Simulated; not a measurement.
## Quasiparticle gap of MoTe2/MoTe2/MoTe2 (multilayer of trigonal-prismatic sheets)

How far does one-shot GW move the PBEsol gap of MoTe2/MoTe2/MoTe2 (multilayer of trigonal-prismatic sheets)?

Calculated with an electronic-structure code; PBEsol, then G0W0 on it, plane waves, PAW.

## 1. Set-up

The cell holds 9 atoms: 3 Mo and 6 Te. Cell: a = 3.550 Å, b = 3.550 Å, c = 62.100 Å, α = 90.0°, β = 90.0°, γ = 120.0°. Regions: layer 1 (MoTe2), 3 atoms (1 Mo and 2 Te); layer 2 (MoTe2), 3 atoms (1 Mo and 2 Te); layer 3 (MoTe2), 3 atoms (1 Mo and 2 Te). Vacuum lies along c.

The start is a generated structure, not a measured one. At the settings of the band run the largest force is still 0.12 eV/Å. Spin-orbit coupling is left out unless a step names it. The default PAW set here is soft_2. Its files were made with PBE. The Coulomb interaction is cut off across the vacuum.

## 2. Relaxing the structure

A relaxation at this level of theory: leftover forces would pass straight into the levels.

This step: DFT, PBEsol-D3(BJ), plane waves, PAW.

The input, input.yaml:

```yaml
crystal:
  lattice:
    - [3.55, 0.0, 0.0]
    - [-1.775, 3.0743901834, 0.0]
    - [0.0, 0.0, 62.1]
  atoms:
    - { symbol: Mo, position: [0.3333333333, 0.6666666667, 0.3885668277] }
    - { symbol: Te, position: [0.6666666667, 0.3333333333, 0.4177133656] }
    - { symbol: Te, position: [0.6666666667, 0.3333333333, 0.3594202899] }
    - { symbol: Mo, position: [0.6666666667, 0.3333333333, 0.5] }
    - { symbol: Te, position: [0.3333333333, 0.6666666667, 0.5291465378] }
    - { symbol: Te, position: [0.3333333333, 0.6666666667, 0.4708534622] }
    - { symbol: Mo, position: [0.3333333333, 0.6666666667, 0.6114331723] }
    - { symbol: Te, position: [0.6666666667, 0.3333333333, 0.6405797101] }
    - { symbol: Te, position: [0.6666666667, 0.3333333333, 0.5822866344] }
  periodic: [true, true, false]
kpoints:
  mp_grid: { grid: [9, 9, 1] }
hamiltonian:
  xc: pbesol
  dispersion: d3bj
scf:
  occupations: { method: fermi_dirac, width: 0.02 }
relax:
  f_tol: 0.01
  max_steps: 100
  cell: {}
output:
  write_density: true
  write_potential: true
  elf: true
  volumetric_format: npy
```

Command:

```
$ dft run input.yaml --threads 3 --pin off --max-ram 92160MiB --backend cuda --events-out ev --progress --plain --runs-dir out --devices 1 --max-vram 13GiB
```

Numbers of over 12 decimals in the logs are rounded to 6 here.

Output:

```text
GPUs: using 1 of 1 available (devices: 1).
Engine: dft, x86_64-unknown-linux-gnu
Pseudopotentials: kind: paw
Pseudopotential: Mo, paw, valence charge 14, recommended cutoff 420 eV (normal), Mo.paw
Pseudopotential: Te, paw, valence charge 16, recommended cutoff 420 eV (normal), Te.paw
Functional definition: PBEsol
  exchange = pbesol_x
  correlation = pbesol_c
device memory: the entry about to start is reckoned to put 5.8 GiB on a device that reports 53.1 GiB free (of which the cap on the GPU budget leaves the run 13.0 GiB)
GPU FFT provider: cuFFT
GPU libraries: cuBLAS 13.8.2, cuFFT 12.4.0, cuSOLVER 12.3.4
Crystal: 9 atoms, lattice volume = 677.765 Å³
Basis set: ecut = 420 eV, 13053 PW (Γ), exchange–correlation on 48×48×864 points (8 copies of the dense FFT grid, shifted against one another)
Bands: 83, of which v1, the nominal top of the filled ones, is band 69 counted from 1 (68 counted from 0)
Symmetry: 12 space group operations
Space group: P-6m2 (ITA 187), of the structure as read, at distance tolerance 8.8e-5 Å
k-points: 12 of 81 (time reversal used)
Non-local potential: Mo, projectors of the file, l = 0: 3, l = 1: 2, l = 2: 2, l = 3: 1
Non-local potential: Te, projectors of the file, l = 0: 2, l = 1: 2, l = 2: 2, l = 3: 2
PAW form: soft (Blöchl's): semilocal exchange-correlation on the pseudo side does not see the compensation charge
PAW frozen core: Mo, regenerated for the run's functional, and the local potential with it (the file was generated under x = pbe(κ = 0.804, μ = 0.219515), c = pbe(β = 0.066725))
PAW frozen core: Te, regenerated for the run's functional, and the local potential with it (the file was generated under x = pbe(κ = 0.804, μ = 0.219515), c = pbe(β = 0.066725))
PAW one-centre angular grid: Mo, 590 points (default); XC on 64 Gauss nodes
PAW one-centre angular grid: Te, 590 points (default); XC on 64 Gauss nodes
Initial density: superposition of atomic densities (neutral atoms: chi_scale 0, normalization atom), corrected by the library's trained network
Initial wavefunctions: pseudopotential atomic-orbital guess
GPU buffer pool allocated for 248832 grid points (all kernels)
GPU transforms: local potential and band sums: pruned to the plane-wave sphere, on 24×24×432
Functional: x = pbesol(κ = 0.804, μ = 0.123457), c = pbesol(β = 0.046)
SCF iter   1: F=—  HF=-56107.955821 eV  |F-HF|=—  |Δ(HF+E_count)|=         —  Δρ=3.24e-3  dr2=1.30e-1  ethr=1.77e-3  ⟨swp⟩=14.7  Hψ=6168  notcnv=0  defer=2
preconditioner: auto → Resta (q_TF=auto, 2.093 Å⁻¹)  ε∞=3.2  [insulator: Δε(μ)=0.784 eV  Ē_g=7.087 eV  σ=0.020 eV  W_gap=1.00  n_scr=94 (ndim 8)  ℏωp=10.5 eV  f_vac=0.657  D(μ)=0.00/eV (n_scr^D=0)  ε∞_Penn≈3.2  vacuum switching on, ρ_ref=3.6e-3 e/Å³]
SCF iter   2: F=—  HF=-56107.967051 eV  |F-HF|=—  |Δ(HF+E_count)|=   1.12e-2  Δρ=2.33e-3  dr2=2.16e-1  ethr=9.39e-5  ⟨swp⟩=4.2  Hψ=2169  notcnv=0  defer=74
SCF iter   3: F=—  HF=-56107.953755 eV  |F-HF|=—  |Δ(HF+E_count)|=   1.33e-2  Δρ=1.23e-3  dr2=1.30e-2  ethr=9.39e-5  ⟨swp⟩=3.4  Hψ=1547  notcnv=0  defer=70
SCF iter   4: F=—  HF=-56107.957017 eV  |F-HF|=—  |Δ(HF+E_count)|=   3.26e-3  Δρ=7.43e-4  dr2=1.35e-2  ethr=9.44e-6  ⟨swp⟩=3.1  Hψ=1648  notcnv=0  defer=72
SCF iter   5: F=—  HF=-56107.955878 eV  |F-HF|=—  |Δ(HF+E_count)|=   1.14e-3  Δρ=1.56e-4  dr2=1.55e-4  ethr=9.44e-6  ⟨swp⟩=2.6  Hψ=1323  notcnv=0  defer=72
SCF iter   6: F=—  HF=-56107.955287 eV  |F-HF|=—  |Δ(HF+E_count)|=   5.91e-4  Δρ=7.49e-5  dr2=6.64e-5  ethr=1.12e-7  ⟨swp⟩=4.0  Hψ=2298  notcnv=0  defer=72
SCF iter   7: F=—  HF=-56107.956326 eV  |F-HF|=—  |Δ(HF+E_count)|=   1.04e-3  Δρ=3.54e-5  dr2=3.32e-5  ethr=4.81e-8  ⟨swp⟩=3.0  Hψ=1452  notcnv=0  defer=72
SCF iter   8: F=—  HF=-56107.956325 eV  |F-HF|=—  |Δ(HF+E_count)|=   1.10e-6  Δρ=2.36e-5  dr2=6.72e-6  ethr=2.41e-8  ⟨swp⟩=3.1  Hψ=1414  notcnv=0  defer=72
SCF iter   9: F=—  HF=-56107.956328 eV  |F-HF|=—  |Δ(HF+E_count)|=   2.80e-6  Δρ=6.37e-6  dr2=4.90e-7  ethr=4.87e-9  ⟨swp⟩=3.5  Hψ=1837  notcnv=0  defer=72
SCF iter  10: F=-56107.956328 eV  HF=-56107.956328 eV  |F-HF|=1.62e-8  |Δ(HF+E_count)|=   3.41e-7  Δρ=2.83e-6  dr2=8.10e-8  ethr=7.25e-11  ⟨swp⟩=13.1  Hψ=9472  notcnv=0
SCF 1 converged in 10 iterations: F = -56107.956328 eV  dr2 = 8.10e-8
  greatest PAW one-centre occupation: 0.999 electrons in one spin orbital (limit 2), on the Mo atom at site 3 (counted from 0), in its partial waves of l = 0
relax step   1: F+E_penalty+E_count = -56107.95632796 eV  Δ(F+E_penalty+E_count) = +0.000e0 eV  max|allowed force component| = 5.071e-1 eV/Å  Δτ_max = 0.0000 Å  P = -13.210 N/m  Ω = 677.765 Å³  fix = [c, alpha, beta]  reactions: c -0.000 N/m  (10 SCF iters, dr2 threshold 1.00e-7 eV, accepted)
[...]
relax step   2: F+E_penalty+E_count = -56108.11360988 eV  Δ(F+E_penalty+E_count) = -1.573e-1 eV  max|allowed force component| = 8.909e-1 eV/Å  Δτ_max = 0.1211 Å  P = +11.378 N/m  Ω = 613.319 Å³  energy of the carried Pulay correction = +4.139e-3 eV  fix = [c, alpha, beta]  reactions: c +0.000 N/m  (9 SCF iters, dr2 threshold 9.00e-7 eV, accepted)
[...]
relax step   3: F+E_penalty+E_count = -56108.29561355 eV  Δ(F+E_penalty+E_count) = -1.820e-1 eV  max|allowed force component| = 3.150e-1 eV/Å  Δτ_max = 0.1930 Å  P = -0.592 N/m  Ω = 632.164 Å³  energy of the carried Pulay correction = +2.886e-3 eV  fix = [c, alpha, beta]  reactions: c -0.000 N/m  (10 SCF iters, dr2 threshold 9.00e-7 eV, accepted)
[...]
relax step   4: F+E_penalty+E_count = -56108.31086521 eV  Δ(F+E_penalty+E_count) = -1.525e-2 eV  max|allowed force component| = 3.274e-2 eV/Å  Δτ_max = 0.0399 Å  P = +0.109 N/m  Ω = 635.767 Å³  energy of the carried Pulay correction = +2.651e-3 eV  fix = [c, alpha, beta]  reactions: c +0.000 N/m  (8 SCF iters, dr2 threshold 9.00e-7 eV, accepted)
[...]
relax step   5: F+E_penalty+E_count = -56108.31113263 eV  Δ(F+E_penalty+E_count) = -2.674e-4 eV  max|allowed force component| = 3.148e-3 eV/Å  Δτ_max = 0.0114 Å  P = +0.004 N/m  Ω = 635.479 Å³  energy of the carried Pulay correction = +2.670e-3 eV  fix = [c, alpha, beta]  reactions: c +0.000 N/m  (8 SCF iters, dr2 threshold 6.70e-8 eV, accepted)
[...]
relax step   6: F+E_penalty+E_count = -56108.30839271 eV  Δ(F+E_penalty+E_count) = +2.740e-3 eV  max|allowed force component| = 3.107e-3 eV/Å  Δτ_max = 0.0000 Å  P = +0.003 N/m  Ω = 635.479 Å³  fix = [c, alpha, beta]  reactions: c +0.000 N/m  stress off target by 3.24e-3 N/m on what of the cell is left free  SCF on the basis re-selected at this cell (its energy is not comparable with the rows above)  (10 SCF iters)
basis re-selected at this cell: Δ(F+E_penalty+E_count) = +2.740e-3 eV, ΔP = -0.001 N/m vs the last step (what re-selecting the basis moved, of the pressure what is left beyond the Pulay correction that the steps carried, after the strain that the cell walked since its last selection, with what the two solves' SCF thresholds leave and, on support functions, any second-order correction that the steps lacked; it is no m [...]
WARN: The output density's exchange-correlation potential varies sharply where the density is thin. Do not read a vacuum level from v_tot or v_xc, or from such a field of the output density. On a cell that repeats whose density bears no net charge and no dipole along the vacuum's axis use v_es (v_loc + v_h of the components); under efield.dipole_correction with no amplitude use v_es + v_field, which holds any externa [...]
SCF converged after 10 iterations
Free energy (F): -56108.308393 eV
Harris-Foulkes:  -56108.308393 eV  (|F-HF|=3.35e-10)
Internal energy: -56108.308393 eV  (E = F + TS)
E sigma→0 (E₀):  -56108.308393 eV
Fermi energy:    -4.267001 eV
--- Per-component energies (eV) ---
  E_band       = -4089.730731
  E_kinetic    = 2424.909889
  E_local      = -1522699.789643  (includes V_loc(G=0)·N_el)
  E_nonlocal   = -1408.321409
  E_hartree    = 760817.596275
  E_xc         = -1294.711107
  E_vxc        = -1320.124969  (∫ρ·V_xc dr)
  E_paw        = -36943.346223  (= ΣΔE_a)
  E_vpaw       = -2721.595939  (= ΣTr[D̂ρ^β])
  E_aug_tail   = -0.000962  (compensation charges beyond the density's cutoff)
  E_ewald      = 742996.932180
  E_disp       = -4.454180  (pairwise vdW)
  E_core_change = 2.876789  (= ΣΔE_core)
  E_smearing   = -0.000000  (= −TS)
  E_closure    = -0.000000  (closes the sum)
  Σ components = -56108.308393   (vs F -56108.308393, Δ=0.00e0)
--- Forces (eV/Å), atoms counted from 1 ---
  atom   1  Mo    -0.00000000     0.00000000    -0.00310738
  atom   2  Te    -0.00000000    -0.00000000    -0.00001739
  atom   3  Te     0.00000000    -0.00000000     0.00024811
  atom   4  Mo     0.00000000    -0.00000000    -0.00000000
  atom   5  Te     0.00000000     0.00000000     0.00001575
  atom   6  Te     0.00000000     0.00000000    -0.00001575
  atom   7  Mo    -0.00000000     0.00000000     0.00310738
  atom   8  Te     0.00000000    -0.00000000    -0.00024811
  atom   9  Te    -0.00000000    -0.00000000     0.00001739
  max |Σ_I F_I| component: 2.78e-17 eV/Å
--- 2D stress c σ (N/m, compression-positive) ---
        0.003241       0.000000      -0.000000
        0.000000       0.003241      -0.000000
       -0.000000      -0.000000       0.000000
  P = ½ c Tr σ = 0.0032 N/m
--- Band table (eV; the first three rows and the last of 12) ---
  k-point 0: bands = [... 65 lower, -5.6300, -5.6300, -4.5816, -4.5793, -1.6292, -1.6292, -1.5632, -1.5632, ... 10 higher]
  k-point 1: bands = [... 65 lower, -5.6035, -5.6013, -4.7776, -4.6219, -2.2117, -2.1970, -2.1207, -2.1184, ... 10 higher]
  k-point 2: bands = [... 65 lower, -5.8202, -5.7947, -5.5344, -5.4119, -3.2781, -3.1321, -2.9166, -2.6207, ... 10 higher]
  k-point 11: bands = [... 65 lower, -6.6090, -5.0974, -4.9498, -4.7826, -3.6881, -3.5549, -3.5524, -3.5398, ... 10 higher]
  the weakly bound empty levels are not read free of the cell's end (no_gap_told)
--- Relaxed structure (5 steps of the walk, 5 accepted, 1 SCFs on fresh bases) ---
  F+E_penalty+E_count = -56108.30839271 eV   max|allowed force component| = 3.107e-3 eV/Å   (the final SCF, on the basis selected at the relaxed cell)
  cell:  # Å, volume = 635.4793 Å³
    - [3.437475, -6.246378073112551e-18, 0]
    - [-1.718738, 2.976941, 0]
    - [0, 0, 62.1]
  atoms:
    - { symbol: Mo, position: [0.333333, 0.666667, 0.392668] }
    - { symbol: Te, position: [0.666667, 0.333333, 0.421952] }
    - { symbol: Te, position: [0.666667, 0.333333, 0.363444] }
    - { symbol: Mo, position: [0.666667, 0.333333, 0.500000] }
    - { symbol: Te, position: [0.333333, 0.666667, 0.529215] }
    - { symbol: Te, position: [0.333333, 0.666667, 0.470785] }
    - { symbol: Mo, position: [0.333333, 0.666667, 0.607332] }
    - { symbol: Te, position: [0.666667, 0.333333, 0.636556] }
    - { symbol: Te, position: [0.666667, 0.333333, 0.578048] }
```

It took 25 s on 1 × NVIDIA H100 80GB HBM3 (shared by 6 runs) with 3 threads of AMD EPYC 7R13 (Zen 3), shared host; peak memory 1.1 GiB.

The steps of the relaxation:

| step | energy less that of the first step (eV) | largest force component (eV/Å) | volume (Å³) |
| --- | --- | --- | --- |
| 1 | 0.0000 | 0.5071 | 677.76 |
| 2 | -0.1573 | 0.8909 | 613.32 |
| 3 | -0.3393 | 0.3150 | 632.16 |
| 4 | -0.3545 | 0.0327 | 635.77 |
| 5 | -0.3548 | 0.0031 | 635.48 |
| 6* | -0.3521 | 0.0031 | 635.48 |

Relaxation steps marked * repeat the geometry before them on a plane-wave basis chosen anew for their cell, so energy and pressure can jump there.

The run keeps the 12 symmetry operations that it works with, so distortions that break them were not tested.

| cell as run | before | after | change |
| --- | --- | --- | --- |
| a (Å) | 3.550 | 3.437 | -3.2 % |
| b (Å) | 3.550 | 3.437 | -3.2 % |

The atoms that moved most (Å, along periodic axes as changes of fractional coordinates times the final cell, across vacuum about the mean position):

| atom | dx | dy | dz | length |
| --- | --- | --- | --- | --- |
| Te2 | 0.000 | 0.000 | 0.263 | 0.263 |
| Te9 | 0.000 | 0.000 | -0.263 | 0.263 |
| Mo7 | 0.000 | 0.000 | -0.255 | 0.255 |
| Mo1 | 0.000 | 0.000 | 0.255 | 0.255 |
| Te3 | 0.000 | 0.000 | 0.250 | 0.250 |
| Te8 | 0.000 | 0.000 | -0.250 | 0.250 |

Final coordinates:

```cif
data_structure
_symmetry_space_group_name_H-M 'P 1'
_symmetry_Int_Tables_number 1
_cell_length_a 3.4375
_cell_length_b 3.4375
_cell_length_c 62.1000
_cell_angle_alpha 90.000
_cell_angle_beta 90.000
_cell_angle_gamma 120.000
_cell_volume 635.48
loop_
_atom_site_label
_atom_site_type_symbol
_atom_site_fract_x
_atom_site_fract_y
_atom_site_fract_z
_atom_site_occupancy
Mo1 Mo 0.33333 0.66667 0.39267 1
Te2 Te 0.66667 0.33333 0.42195 1
Te3 Te 0.66667 0.33333 0.36344 1
Mo4 Mo 0.66667 0.33333 0.50000 1
Te5 Te 0.33333 0.66667 0.52922 1
Te6 Te 0.33333 0.66667 0.47078 1
Mo7 Mo 0.33333 0.66667 0.60733 1
Te8 Te 0.66667 0.33333 0.63656 1
Te9 Te 0.66667 0.33333 0.57805 1
```

(Continued in part 2 of 3.)

[Paths, hosts, dates, memory and timing lines, banners, echoed tables and standing remarks are left out of the program output.]

[Logs are printed without paths, hosts, clocks, repeated set-up lines and the standing remarks that a program may print on its own settings, such as how far it seeks lower states.]

[Runs of the session that timed out or met a known fault of the program may be left out.]

[Cells called generated may have been cut or substituted from an entry of the Crystallography Open Database or the Materials Project.]

[Hosts, paths, dates, database ids (printed as entryN), source tags and the programs' standing remarks are cut or masked in the printed files.]
